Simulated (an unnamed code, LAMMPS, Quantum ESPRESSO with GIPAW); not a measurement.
# From local structure to NMR parameters in Si6Al2Ca2O11N4

The model is a silicon aluminium oxynitride glass of 25 atoms, Si6Al2Ca2O11N4, relaxed by DFT.

```csv
atom,surroundings,further,mean bond (Å),bridge angle (°)
O11,bridging Si-O-Si,near 1 Ca,1.653,139
O12,bridging Si-O-Si,-,1.645,134
O13,bridging Al-O-Si,near 1 Ca,1.690,142
O14,bridging Si-O-Si,-,1.669,140
O15,bridging Si-O-Si,near 1 Ca,1.678,122
O16,bridging Al-O-Si,near 1 Ca,1.722,141
O17,bridging Al-O-Si,near 1 Ca,1.730,125
O18,bridging Al-O-Si,-,1.676,159
O19,O on 3 (AlSiSi),-,1.803,-
O20,bridging Al-O-Al,near 2 Ca,1.795,121
O21,non-bridging Si-O,near 2 Ca,1.601,-
```

Q: Estimate the NMR parameters of these atoms (PBE; GIPAW shieldings, PAW field gradients).

σ_iso holds no macroscopic shape term. C_Q is for 17O.

```csv
atom,σ_iso (ppm),span (ppm),C_Q (MHz),η_Q
O11,173.2,46.1,-5.38,0.15
O12,173.0,50.1,-5.25,0.30
O13,177.6,74.0,-4.01,0.61
O14,160.6,74.7,-5.53,0.43
O15,153.5,33.3,-4.44,0.88
O16,177.6,49.9,-4.99,0.36
O17,141.5,62.7,-3.72,0.76
O18,193.5,67.1,-4.47,0.40
O19,144.1,23.1,5.03,0.33
O20,144.2,44.9,-2.00,0.31
O21,76.6,135.3,-3.06,0.37
```

Non-bridging oxygens have smaller couplings than bridging ones (mean P_Q 3.1 against 4.6 MHz), as their bonds to the modifiers are more ionic. Al-O-Si bridges have a mean P_Q of 4.5 MHz and Si-O-Si bridges 5.4 MHz, the drop that parts them in ¹⁷O MQMAS. The shares of structural units belong to this one small cell, cooled at 20 K/ps, and are not those of a real glass. In tests on four oxide crystals this set-up gave field gradients 4 to 9 % above those of a second PAW code at oxygen, and 6 % below at Al in corundum. Semilocal functionals place the empty d states of Ca too low, which deshields neighbouring O and F too much. The k mesh (2×2×2, shifted) is coarse and was not converged for this cell. The reference line of 17O has a scatter of 5.0 ppm.

Source: calculation with the unnamed code and Quantum ESPRESSO with GIPAW.

Wall times in the study that this comes from, which may hold more runs than are used here (PBE, Ca2Al2Si6N4O11, 25 atoms, k-mesh 2×2×2), on shared hosts:

| program | run | cutoff | hardware | wall time |
| --- | --- | --- | --- | --- |
| unnamed code | SCF and fields at the nuclei | 420 eV | 4 threads of Arm Neoverse V2 | 6.6 s |

Each time is that of one step. Some steps read the files of earlier runs, which need not all be listed here.

[Logs are printed without paths, hosts, clocks, repeated set-up lines and the standing remarks that a program may print on its own settings, such as how far it seeks lower states.]

[Hosts, paths, dates, database ids (printed as entryN), source tags and the programs' standing remarks are cut or masked in the printed files.]

[Where a shifted k mesh is named, it is that of the shielding runs; field gradients and relaxations by the unnamed code can have run on the unshifted mesh.]

[This study's Quantum ESPRESSO runs used a patched development version (8.0dev).]
